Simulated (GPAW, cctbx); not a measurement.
# Reading charge transfer from structure factors

Cu2O, Pn-3m (no. 224, origin choice 1), a = 4.3272 Å, b = 4.3272 Å, c = 4.3272 Å, α = 90.00°, β = 90.00°, γ = 90.00°.

```csv
atom,mult.,x,y,z
Cu1,4,1/4,1/4,1/4
O1,2,0,0,0
```

The start was typed in with rough parameters and relaxed.

Absolute values of the static structure factors of the conventional cell from DFT (PBE, GPAW) against free spherical atoms, in electrons:

| hkl | d (Å) | free atoms | crystal |
| --- | --- | --- | --- |
| 011 | 3.060 | 12.41 | 12.83 |
| 111 | 2.498 | 93.55 | 93.09 |
| 020 | 2.164 | 78.76 | 77.90 |
| 121 | 1.767 | 8.61 | 8.87 |
| 022 | 1.530 | 82.75 | 82.62 |
| 122 | 1.442 | 0.00 | 0.15 |
| 031 | 1.368 | 6.66 | 6.80 |
| 131 | 1.305 | 67.91 | 67.79 |
| 222 | 1.249 | 59.79 | 59.76 |
| 132 | 1.157 | 5.52 | 5.41 |

**Question.** Which way does charge move, and which reflections show it best?

Project each element's phase sum on the total phase. |F| rises if density moves to atoms that scatter in phase and falls if it moves to atoms that scatter against it; the rule is for low angles, since changes of shape take over beyond. Where all elements are in phase the terms compete, and the compactness of the donor's and the acceptor's density matters too.

| hkl | Cu in phase | O in phase | change (e) | (%) |
| --- | --- | --- | --- | --- |
| 011 | 0.0 | +2.0 | +0.42 | +3.4 |
| 111 | +4.0 | 0.0 | -0.46 | -0.5 |
| 020 | +4.0 | -2.0 | -0.86 | -1.1 |
| 121 | 0.0 | +2.0 | +0.26 | +3.0 |
| 022 | +4.0 | +2.0 | -0.13 | -0.2 |
| 122 | 0.0 | 0.0 | +0.15 | - |
| 031 | 0.0 | +2.0 | +0.14 | +2.1 |
| 131 | +4.0 | 0.0 | -0.12 | -0.2 |

Low-angle reflections that set elements apart and change by more than 0.05 e: 011, 111, 020 and 121. The signs fit a gain of density on O and a loss on Cu. The best witness is 011, +3.4 %, where O enters with +2.0. The real-space density agrees: Voronoi charges Cu +0.20, O -0.39 e. The shortest bond, Cu–O, has Δρ = +0.04 e/Å³ at its midpoint, low for a shared bond; with the charge transfer this is a polar contact. Limits: no Hubbard U on Cu.

Wall times of the underlying runs (Cu2O), on shared hosts:

| program | run | level | atoms | k-mesh | cutoff | hardware | wall time |
| --- | --- | --- | --- | --- | --- | --- | --- |
| GPAW | relaxation | PBE | 6 | 5×5×5 | 900 eV | 8 MPI ranks of Arm Neoverse N1 | 44 s |
| GPAW | SCF and density | PBE | 6 | 5×5×5 | 550 eV | 8 MPI ranks of Arm Neoverse N1 | 24 s |
| cctbx | structure factors | – | – | – | – | 1 thread of Arm Neoverse N1 | 0.67 s |

Each time is that of one step. Some steps read the files of earlier runs, which need not all be listed here.

[Outputs are excerpts: Python notices, other lines and further rows are left out; steps that failed or that the build refused (PBEsol, TPSS) are not shown.]

[Logs are printed without paths, hosts, clocks, repeated set-up lines and the standing remarks that a program may print on its own settings, such as how far it seeks lower states.]
